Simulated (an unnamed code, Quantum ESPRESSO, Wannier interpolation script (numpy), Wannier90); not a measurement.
# free-standing square Ti monolayer, spacing 3.069 A: anomalous Hall and Nernst conductivities from Wannier functions, part 2 of 3

Wanted: a Wannier model of free-standing square Ti monolayer, spacing 3.069 A with spin–orbit coupling, checked against the run, and its Hall response.

Quantum ESPRESSO and Wannier90; PBEsol, plane waves, spinors with spin–orbit coupling; Wannier interpolation.

So far. Step 2 (The state with spin–orbit coupling): The run ends ferromagnetic, in the typed pattern.

## 7. Check of the interpolation

Level of this step: PBEsol plane-wave DFT on spinors with spin-orbit coupling, PseudoDojo norm-conserving fully relativistic potentials; Wannier interpolation (Wannier90).

Before any sum the model is held against the path.

The input, w.win:

```
(the same file with)
geninterp = true
```

On the command line:

```console
OMP_NUM_THREADS=1 postw90.x w > geninterp.out
```

The program printed:

```text
[excerpt: banners, tables of k-points and intermediate centres left out]
                                    SYSTEM
                                    ------
                              Lattice Vectors (Ang)
                    a_1     3.069000   0.000000   0.000000
                    a_2     0.000000   3.069000   0.000000
                    a_3     0.000000   0.000000  14.000000
                   Unit Cell Volume:     131.86265  (Ang^3)
                        Reciprocal-Space Vectors (Ang^-1)
                    b_1     2.047307   0.000000   0.000000
                    b_2     0.000000   2.047307   0.000000
                    b_3     0.000000   0.000000   0.448799
 *----------------------------------------------------------------------------*
 |   Site       Fractional Coordinate          Cartesian Coordinate (Ang)     |
 +----------------------------------------------------------------------------+
 | ti   1   0.00000   0.00000   0.50000   |    0.00000   0.00000   7.00000    |
 *----------------------------------------------------------------------------*
 *-------------------------------- POSTW90 -----------------------------------*
 |  Number of Wannier Functions               :                18             |
 |  Number of electrons per state             :                 1             |
 |  Scissor shift applied to conduction bands :             0.000             |
 |  Number of valence bands                   :       not defined             |
 |  Fermi energy (eV)                         :             0.000             |
 |  Output verbosity (1=low, 5=high)          :                 1             |
 |  Timing Level (1=low, 5=high)              :                 1             |
 |  Optimisation (0=memory, 3=speed)          :                 3             |
[... cut ...]
 *----------------------------------------------------------------------------*
 *----------------------------------------------------------------------------*
 *------------------------Generic Band Interpolation--------------------------*
 |  Compute Properties at given k-points      :                 T             |
 |  Calculate band gradients                  :                 F             |
 |  Write data into a single file             :                 T             |
 *----------------------------------------------------------------------------*
 *---------------------------------- K-MESH ----------------------------------*
 +----------------------------------------------------------------------------+
 |                    Distance to Nearest-Neighbour Shells                    |
 |                    ------------------------------------                    |
 |          Shell             Distance (Ang^-1)          Multiplicity         |
 |          -----             -----------------          ------------         |
 +----------------------------------------------------------------------------+
 | The b-vectors are chosen automatically                                     |
 | The following shells are used:                       1,  2                 |
 +----------------------------------------------------------------------------+
 |                        Shell   # Nearest-Neighbours                        |
 |                        -----   --------------------                        |
 |                          1               4                                 |
 |                          2               2                                 |
 +----------------------------------------------------------------------------+
 | Completeness relation is fully satisfied [Eq. (B1), PRB 56, 12847 (1997)]  |
 +----------------------------------------------------------------------------+
 |                  b_k Vectors (Ang^-1) and Weights (Ang^2)                  |
 |                  ----------------------------------------                  |
 |            No.         b_k(x)      b_k(y)      b_k(z)        w_b           |
 |            ---        --------------------------------     --------        |
 +----------------------------------------------------------------------------+
 |                           b_k Directions (Ang^-1)                          |
 |                           -----------------------                          |
 |            No.           x           y           z                         |
 |            ---        --------------------------------                     |
 +----------------------------------------------------------------------------+
 Reading restart information from file w.chk :
 written on   at 22:10:39 ... done
 *---------------------------------------------------------------------------*
 |                      Generic Band Interpolation routines                  |
 *---------------------------------------------------------------------------*
 |                                All done.                                  |
 *---------------------------------------------------------------------------*
 All done: postw90 exiting
```

Wannier model against the run's bands. Electronic bands along the path, in eV, zero at the Fermi level; # counts the bands kept:

```
  point     #1     #2     #3     #4     #5    #6    #7    #8
      Γ  -3.92  -2.82  -1.31  -0.52   0.05  0.47  0.80  0.83
halfway  -2.85  -1.72  -0.84  -0.62  -0.13  0.84  0.90  0.90
      X  -1.50  -1.01   0.05   0.19   0.32  0.65  0.90  0.96
halfway  -0.81  -0.74  -0.16   0.08   0.13  0.42  0.91  1.42
      M  -1.36  -0.52  -0.47  -0.46   0.65  1.29  1.30  2.07
halfway  -1.88  -0.82  -0.52  -0.25   0.12  0.15  0.84  1.11
      Γ  -3.92  -2.82  -1.31  -0.52   0.05  0.47  0.80  0.83
```

The same for DFT:

```
point     #1     #2     #3     #4    #5    #6    #7    #8
    Γ  -3.92  -2.82  -1.31  -0.52  0.05  0.47  0.80  0.83
    X  -1.49  -1.04   0.07   0.19  0.30  0.60  0.90  0.96
    M  -1.40  -0.54  -0.46  -0.45  0.66  1.29  1.30  2.08
    Γ  -3.92  -2.82  -1.31  -0.52  0.05  0.47  0.80  0.83
```

This step gave:

```yaml
miss_along_the_path_near_the_fermi_energy_r_m_s: 0.0216 eV
miss_along_the_path_near_the_fermi_energy_largest: 0.1763 eV
```

## 8. Hall conductivity by postw90

postw90 sums the same curvature point by point at zero temperature, here on a coarse mesh as a check of size and sign.

The input, w.win:

```
(the same file with)
berry = true
berry_task = ahc
berry_kmesh = 50 50 1
berry_curv_adpt_kmesh = 3
berry_curv_adpt_kmesh_thresh = 200
fermi_energy_min = -2.4860
fermi_energy_max = -0.4860
fermi_energy_step = 0.1
```

On the command line:

```console
OMP_NUM_THREADS=1 mpirun -n 2 postw90.x w > ahc.out
```

The program printed:

```text
[excerpt: banners, tables of k-points and intermediate centres left out]
                                    SYSTEM
                                    ------
                              Lattice Vectors (Ang)
                    a_1     3.069000   0.000000   0.000000
                    a_2     0.000000   3.069000   0.000000
                    a_3     0.000000   0.000000  14.000000
                   Unit Cell Volume:     131.86265  (Ang^3)
                        Reciprocal-Space Vectors (Ang^-1)
                    b_1     2.047307   0.000000   0.000000
                    b_2     0.000000   2.047307   0.000000
                    b_3     0.000000   0.000000   0.448799
 *----------------------------------------------------------------------------*
 |   Site       Fractional Coordinate          Cartesian Coordinate (Ang)     |
 +----------------------------------------------------------------------------+
 | ti   1   0.00000   0.00000   0.50000   |    0.00000   0.00000   7.00000    |
 *----------------------------------------------------------------------------*
 *-------------------------------- POSTW90 -----------------------------------*
 |  Number of Wannier Functions               :                18             |
 |  Number of electrons per state             :                 1             |
 |  Scissor shift applied to conduction bands :             0.000             |
 |  Number of valence bands                   :       not defined             |
 |  Fermi energy     :      21 steps from   -2.486 to   -0.486 eV             |
 |  Output verbosity (1=low, 5=high)          :                 1             |
 |  Timing Level (1=low, 5=high)              :                 1             |
 |  Optimisation (0=memory, 3=speed)          :                 3             |
[... cut ...]
 ==========    -0.0000     0.0000    12.7517
 Fermi energy (ev):   -1.4860
  Points triggering refinement:    0( 0.00%)
 AHC (S/cm)       x          y          z
 ==========    -0.0000     0.0000    10.2770
 Fermi energy (ev):   -1.3860
  Points triggering refinement:    0( 0.00%)
 AHC (S/cm)       x          y          z
 ==========     0.0000     0.0000     9.1524
 Fermi energy (ev):   -1.2860
  Points triggering refinement:    0( 0.00%)
 AHC (S/cm)       x          y          z
 ==========     0.0000     0.0000     3.2962
 Fermi energy (ev):   -1.1860
  Points triggering refinement:    0( 0.00%)
 AHC (S/cm)       x          y          z
 ==========     0.0000     0.0000     0.5835
 Fermi energy (ev):   -1.0860
  Points triggering refinement:    0( 0.00%)
 AHC (S/cm)       x          y          z
 ==========     0.0000     0.0000   -16.1495
 Fermi energy (ev):   -0.9860
  Points triggering refinement:    8( 0.32%)
 AHC (S/cm)       x          y          z
 ==========     0.0000     0.0000   -44.7006
 Fermi energy (ev):   -0.8860
  Points triggering refinement:    0( 0.00%)
 AHC (S/cm)       x          y          z
 ==========     0.0000     0.0000   -30.1184
 Fermi energy (ev):   -0.7860
  Points triggering refinement:    0( 0.00%)
 AHC (S/cm)       x          y          z
 ==========     0.0000     0.0000    21.2325
 Fermi energy (ev):   -0.6860
  Points triggering refinement:    0( 0.00%)
 AHC (S/cm)       x          y          z
 ==========     0.0000     0.0000   -24.6152
 Fermi energy (ev):   -0.5860
  Points triggering refinement:    0( 0.00%)
 AHC (S/cm)       x          y          z
 ==========    -0.0000     0.0000    47.2284
 Fermi energy (ev):   -0.4860
  Points triggering refinement:    0( 0.00%)
 AHC (S/cm)       x          y          z
 ==========     0.0000     0.0000   -27.8800
 All done: postw90 exiting
```

T = 0 K, mesh [50, 50, 1]. Table of anomalous Hall conductivity, xy by shift of the Fermi energy, zero at the Fermi energy typed for the model:

| shift of the Fermi energy (eV) | anomalous Hall conductivity, xy (e²/h) |
| --- | --- |
| -1.000 | 0.02 |
| -0.900 | 0.027 |
| -0.800 | 0.04 |
| -0.700 | 0.075 |
| -0.600 | 0.167 |
| -0.500 | 0.162 |
| -0.400 | 0.237 |
| -0.300 | 0.103 |
| -0.200 | 0.062 |
| -0.100 | 0.046 |
| 0.000 | 0.037 |
| 0.100 | 0.033 |
| 0.200 | 0.012 |
| 0.300 | 0.002 |
| 0.400 | -0.058 |
| 0.500 | -0.162 |
| 0.600 | -0.109 |
| 0.700 | 0.077 |
| 0.800 | -0.089 |
| 0.900 | 0.171 |
| 1.000 | -0.101 |

The scan is centred on the Fermi energy typed for the model. At zero temperature and on this coarse mesh it is a rough check: at zero shift it gives 0.037 against 0.039 from the script's dense sum, whose Fermi energy is moved by -22 meV.

(Part 2 of 3 ends here.)

[Logs and program files are shortened in this print: banners, set-up blocks, solver, clock and traceback lines can be left out without a mark of their own.]

[Logs are printed without paths, hosts, clocks, repeated set-up lines and the standing remarks that a program may print on its own settings, such as how far it seeks lower states.]

[Hosts, paths, dates, database ids (printed as entryN), source tags and the programs' standing remarks are cut or masked in the printed files.]

[Where a cell is said to come from a database of computed structures, the database is the Materials Project.]

[Lattice constants of own cells that a recipe calls measured were typed without a cited source.]

[This study's Quantum ESPRESSO runs used version 7.5.]
